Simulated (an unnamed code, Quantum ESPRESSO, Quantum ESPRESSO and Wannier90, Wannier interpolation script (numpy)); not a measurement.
# Berry curvature and Hall response of free-standing square Re monolayer, spacing 2.603 A

Aim: the intrinsic anomalous Hall and Nernst conductivities of free-standing square Re monolayer, spacing 2.603 A, and how far they are converged.

Program: Quantum ESPRESSO and Wannier90. Level of theory: PBEsol, plane waves, spinors with spin–orbit coupling; Wannier interpolation. Results are calculated unless marked as measured.

## (1) The starting structure

The cell holds 1 atom: 1 Re. Its edges and angles: a = 2.603 Å, b = 2.603 Å, c = 14.000 Å, α = 90.0°, β = 90.0°, γ = 90.0°. model lattice. Vacuum lies along c.

 

## (2) SCF on spinors

Anomalous and spin Hall currents need spin–orbit coupling here, so the states are spinors from the start. The run fixes the density and the energy scale for the windows of the Wannier step. With the coupling on, the direction of the moments lowers the symmetry and decides which components may be finite.

Starting order: parallel moments, majority spin along (0.00, 0.00, 1.00).

The input, scf.in:

```
&control
  calculation = 'scf', prefix = 'w', outdir = './tmp', pseudo_dir = './pseudo'
/
&system
  ibrav = 0, nat = 1, ntyp = 1
  ecutwfc = 61
  occupations = 'smearing', smearing = 'fd', degauss = 0.003675
  nbnd = 29
  noncolin = .true., lspinorb = .true.
  starting_magnetization(1) = 0.100, angle1(1) = 0.0000, angle2(1) = 0.0000
/
&electrons
  conv_thr = 1e-09, mixing_beta = 0.4, mixing_mode = 'plain', electron_maxstep = 100
/
CELL_PARAMETERS angstrom
 2.60300000 0.00000000 0.00000000
 0.00000000 2.60300000 0.00000000
 0.00000000 0.00000000 14.00000000
ATOMIC_SPECIES
 Re 1.0 Re.upf
ATOMIC_POSITIONS crystal
 Re 0.00000000 0.00000000 0.50000000
K_POINTS automatic
 8 8 1 0 0 0
```

Run with:

```sh
> OMP_NUM_THREADS=1 mpirun -n 2 pw.x -nk 2 -in scf.in > scf.out
```

The log of the run:

```text
[excerpt: banner, timings and solver notes left out]
Program PWSCF v.7.5 starts
     bravais-lattice index     =            0
     lattice parameter (alat)  =       4.9190  a.u.
     unit-cell volume          =     640.1371 (a.u.)^3
     number of atoms/cell      =            1
     number of atomic types    =            1
     number of electrons       =        15.00
     number of Kohn-Sham states=           29
     kinetic-energy cutoff     =      61.0000  Ry
     charge density cutoff     =     244.0000  Ry
     scf convergence threshold =      1.0E-09
     mixing beta               =       0.4000
     number of iterations used =            8  plain     mixing
     Exchange-correlation= PBESOL
                           (   1   4  10   8   0   0   0)
     Noncollinear calculation with spin-orbit
     celldm(1)=   4.918957  celldm(2)=   0.000000  celldm(3)=   0.000000
     celldm(4)=   0.000000  celldm(5)=   0.000000  celldm(6)=   0.000000
     crystal axes: (cart. coord. in units of alat)
               a(1) = (   1.000000   0.000000   0.000000 )
               a(2) = (   0.000000   1.000000   0.000000 )
               a(3) = (   0.000000   0.000000   5.378410 )
     reciprocal axes: (cart. coord. in units 2 pi/alat)
               b(1) = (  1.000000  0.000000  0.000000 )
               b(2) = (  0.000000  1.000000  0.000000 )
               b(3) = (  0.000000  0.000000  0.185929 )
     PseudoPot. # 1 for Re read from file:
     ./pseudo/Re.upf
     Pseudo is Norm-conserving + core correction, Zval = 15.0
     Generated using ONCVPSP code by D. R. Hamann
     atomic species   valence    mass     pseudopotential
     Re               15.00     1.00000     Re( 1.00)
     16 Sym. Ops., with inversion, found
   Cartesian axes
     site n.     atom                  positions (alat units)
         1        Re     tau(   1) = (   0.0000000   0.0000000   2.6892048  )
     number of k points=    15  Fermi-Dirac smearing, width (Ry)=  0.0037
                       cart. coord. in units 2pi/alat
        k(    1) = (   0.0000000   0.0000000   0.0000000), wk =   0.0156250
        k(    2) = (   0.0000000   0.1250000   0.0000000), wk =   0.0625000
        k(    3) = (   0.0000000   0.2500000   0.0000000), wk =   0.0625000
        k(    4) = (   0.0000000   0.3750000   0.0000000), wk =   0.0625000
        k(    5) = (   0.0000000  -0.5000000   0.0000000), wk =   0.0312500
        k(    6) = (   0.1250000   0.1250000   0.0000000), wk =   0.0625000
        k(    7) = (   0.1250000   0.2500000   0.0000000), wk =   0.1250000
        k(    8) = (   0.1250000   0.3750000   0.0000000), wk =   0.1250000
[... cut ...]
          k = 0.2500-0.5000 0.0000 (  5160 PWs)   bands (ev):
   -80.5522 -80.4154 -50.5425 -50.5403 -39.9029 -39.8403 -39.4294 -39.3411
    -4.0726  -3.9904  -3.3354  -3.1135  -1.4361  -1.3602  -0.9572  -0.8363
    -0.3399   0.1034   4.3038   4.4252   7.5897   7.6838   7.9328   8.2146
     9.7115   9.8156  10.6816  10.7400  11.1910
          k = 0.3750 0.3750 0.0000 (  5184 PWs)   bands (ev):
   -80.5363 -80.3996 -50.5749 -50.5714 -39.9367 -39.8059 -39.5922 -39.4342
    -4.9441  -4.8577  -2.7282  -2.5013  -2.1508  -1.9101  -0.2554   0.2791
     1.5573   1.6646   3.0864   3.2132   8.0662   8.3370   9.7367   9.9030
    10.1932  10.2800  11.3389  11.5238  11.5986
          k = 0.3750-0.5000 0.0000 (  5174 PWs)   bands (ev):
   -80.5251 -80.3882 -50.6001 -50.5957 -40.0149 -39.8899 -39.5921 -39.4386
    -5.3434  -5.2570  -2.9123  -2.6799  -2.1788  -1.9372  -0.0365   0.5084
     2.2693   2.3838   5.8067   5.9387   7.5729   7.7321   9.6933   9.9995
    10.0752  10.1027  12.2114  12.2753  12.7770
          k =-0.5000-0.5000 0.0000 (  5168 PWs)   bands (ev):
   -80.5138 -80.3769 -50.6246 -50.6194 -40.0819 -39.9514 -39.6135 -39.4534
    -5.7911  -5.7052  -2.8303  -2.5979  -2.4611  -2.2130   0.1655   0.7218
     5.4925   5.5754   5.6188   5.6963   7.3736   7.5344   9.8731   9.9634
    11.0132  11.4894  12.2848  12.5517  13.0310
     the Fermi energy is    -0.9730 ev
!    total energy              =    -173.63542291 Ry
     estimated scf accuracy    <          2.4E-10 Ry
     smearing contrib. (-TS)   =      -0.00125877 Ry
     internal energy E=F+TS    =    -173.63416414 Ry
     The total energy is F=E-TS. E is the sum of the following terms:
     one-electron contribution =    -429.91960601 Ry
     hartree contribution      =     211.21717284 Ry
     xc contribution           =     -34.15549208 Ry
     ewald contribution        =      79.22376111 Ry
     total magnetization       =     0.00    -0.00     0.41 Bohr mag/cell
     absolute magnetization    =     0.41 Bohr mag/cell
     convergence has been achieved in  12 iterations
     XML data file, charge density, pseudopotentials, collected wavefunctions
     Called by init_run:
     Called by electrons:
     Called by c_bands:
     Called by *egterg:
     Called by h_psi:
                                        0.00s GPU  (     470 calls)
     General routines
     Parallel routines
=------------------------------------------------------------------------------=
   JOB DONE.
=------------------------------------------------------------------------------=
=------------------------------------------------------------------------------=
   JOB DONE.
=------------------------------------------------------------------------------=
```

Run time: 39 s. Hardware: 2 MPI ranks of Arm Neoverse V2, shared host; 77 s of CPU time.

Numbers from this step:

```
Fermi energy           : -0.973 eV
magnetization          : 0, 0, 0.41 μB
absolute magnetization : 0.41 μB
```

Spin moment in the sphere by atom:

```csv
atom,x (μB),y (μB),z (μB),size
Re1,0.000,0.000,0.264,0.264
```

The run ends ferromagnetic, in the typed pattern.

## (3) Reference path

A path that lies mostly off the mesh serves as the test of the interpolation.

The input, bands.in:

```
&control
  calculation = 'bands', prefix = 'w', outdir = './tmp', pseudo_dir = './pseudo', verbosity = 'low'
/
&system
  ibrav = 0, nat = 1, ntyp = 1
  ecutwfc = 61
  occupations = 'smearing', smearing = 'fd', degauss = 0.003675
  nbnd = 29
  noncolin = .true., lspinorb = .true.
  starting_magnetization(1) = 0.100, angle1(1) = 0.0000, angle2(1) = 0.0000
/
&electrons
  conv_thr = 1e-09, mixing_beta = 0.4, mixing_mode = 'plain', electron_maxstep = 100, diago_full_acc = .true.
/
CELL_PARAMETERS angstrom
 2.60300000 0.00000000 0.00000000
 0.00000000 2.60300000 0.00000000
 0.00000000 0.00000000 14.00000000
ATOMIC_SPECIES
 Re 1.0 Re.upf
ATOMIC_POSITIONS crystal
 Re 0.00000000 0.00000000 0.50000000
K_POINTS crystal_b
4
 0.00000000 0.00000000 0.00000000 10
 0.00000000 0.50000000 0.00000000 10
 0.50000000 0.50000000 0.00000000 10
 0.00000000 0.00000000 0.00000000 10
```

Run with:

```sh
> OMP_NUM_THREADS=1 mpirun -n 2 pw.x -nk 2 -in bands.in > bands.out
```

The log of the run:

```text
[excerpt: banner, timings and solver notes left out]
[banner, memory and clock lines left out]
     bravais-lattice index     =            0
     lattice parameter (alat)  =       4.9190  a.u.
     unit-cell volume          =     640.1371 (a.u.)^3
     number of atoms/cell      =            1
     number of atomic types    =            1
     number of electrons       =        15.00
     number of Kohn-Sham states=           29
     kinetic-energy cutoff     =      61.0000  Ry
     charge density cutoff     =     244.0000  Ry
     Exchange-correlation= PBESOL
[...]
0.9595   1.2158   1.5203   1.7655   2.8750   2.9918   4.3916   4.4490
     5.3241   5.3817   6.0755   6.1504   8.6978
          k = 0.0000 0.0000 0.0000 (  5145 PWs)   bands (ev):
   -80.6682 -80.5318 -50.2847 -50.2764 -39.4212 -39.2762 -38.9682 -38.8345
    -7.4699  -7.3834  -5.1601  -5.0623  -2.8524  -2.3888  -0.1542   0.0869
     0.9418   1.2007   1.3108   1.5609   3.0852   3.2086   4.2861   4.3431
     5.1744   5.2295   5.9749   6.0500   8.5445
     XML data file, pseudopotentials, collected wavefunctions
                                        0.00s GPU  (    1009 calls)
                                        0.00s GPU  (    1009 calls)
```

Run time: 52 s. Hardware: 2 MPI ranks.

## (4) Non-self-consistent run

This interface needs every point of a uniform mesh, without symmetry, and many empty states for the outer window.

The input, nscf.in:

```
&control
  calculation = 'nscf', prefix = 'w', outdir = './tmp', pseudo_dir = './pseudo', verbosity = 'low'
/
&system
  ibrav = 0, nat = 1, ntyp = 1
  ecutwfc = 61
  occupations = 'smearing', smearing = 'fd', degauss = 0.003675
  nbnd = 89
  noncolin = .true., lspinorb = .true.
  starting_magnetization(1) = 0.100, angle1(1) = 0.0000, angle2(1) = 0.0000
  nosym = .true., noinv = .true.
/
&electrons
  conv_thr = 1e-09, mixing_beta = 0.4, mixing_mode = 'plain', electron_maxstep = 100, diago_full_acc = .true.
/
CELL_PARAMETERS angstrom
 2.60300000 0.00000000 0.00000000
 0.00000000 2.60300000 0.00000000
 0.00000000 0.00000000 14.00000000
ATOMIC_SPECIES
 Re 1.0 Re.upf
ATOMIC_POSITIONS crystal
 Re 0.00000000 0.00000000 0.50000000
K_POINTS crystal
25
 0.0000000000 0.0000000000 0.0000000000 0.04000000
 0.0000000000 0.2000000000 0.0000000000 0.04000000
 0.0000000000 0.4000000000 0.0000000000 0.04000000
 ... (the rest of the uniform mesh)
```

Run with:

```sh
> OMP_NUM_THREADS=1 mpirun -n 2 pw.x -nk 2 -in nscf.in > nscf.out
```

The log of the run:

```text
[excerpt: banner, timings and solver notes left out]
[banner, memory and clock lines left out]
     bravais-lattice index     =            0
     lattice parameter (alat)  =       4.9190  a.u.
     unit-cell volume          =     640.1371 (a.u.)^3
     number of atoms/cell      =            1
     number of atomic types    =            1
     number of electrons       =        15.00
     number of Kohn-Sham states=           89
     kinetic-energy cutoff     =      61.0000  Ry
     charge density cutoff     =     244.0000  Ry
     Exchange-correlation= PBESOL
[...]
Error in routine cdiaghg (333):
     S matrix not positive definite
 %%%%%%%%%%%%%%%%%%%%%%%%%%%%%%%%%%%%%%%%%%%%%%%%%%%%%%%%%%%%%%%%%%%%%%%%%%%%%%
     stopping ...
MPI_ABORT was invoked on rank 0 in communicator MPI_COMM_WORLD
  Errorcode: 333
NOTE: invoking MPI_ABORT causes Open MPI to kill all MPI processes.
You may or may not see output from other processes, depending on
exactly when Open MPI kills them.
"abort". This may have caused other processes in the application to be
terminated by signals sent by prterun (as reported here).
"abort". This may have caused other processes in the application to be
terminated by signals sent by prterun (as reported here).
```

The job ended after 15 s (2 MPI ranks).

The run ended with an error.

The Davidson solver's overlap matrix lost its positive definiteness, a known stop of this solver when many empty states are asked for; the log doesn't name the cause.

## (5) Results

```yaml
hall_conductivities: none obtained
```

**Reading.** No Hall value is taken from this chain: it ended before the sums over the zone.

[Logs and program files are shortened in this print: banners, set-up blocks, solver, clock and traceback lines can be left out without a mark of their own.]

[Logs are printed without paths, hosts, clocks, repeated set-up lines and the standing remarks that a program may print on its own settings, such as how far it seeks lower states.]

[Hosts, paths, dates, database ids (printed as entryN), source tags and the programs' standing remarks are cut or masked in the printed files.]

[Where a cell is said to come from a database of computed structures, the database is the Materials Project.]

[Lattice constants of own cells that a recipe calls measured were typed without a cited source.]
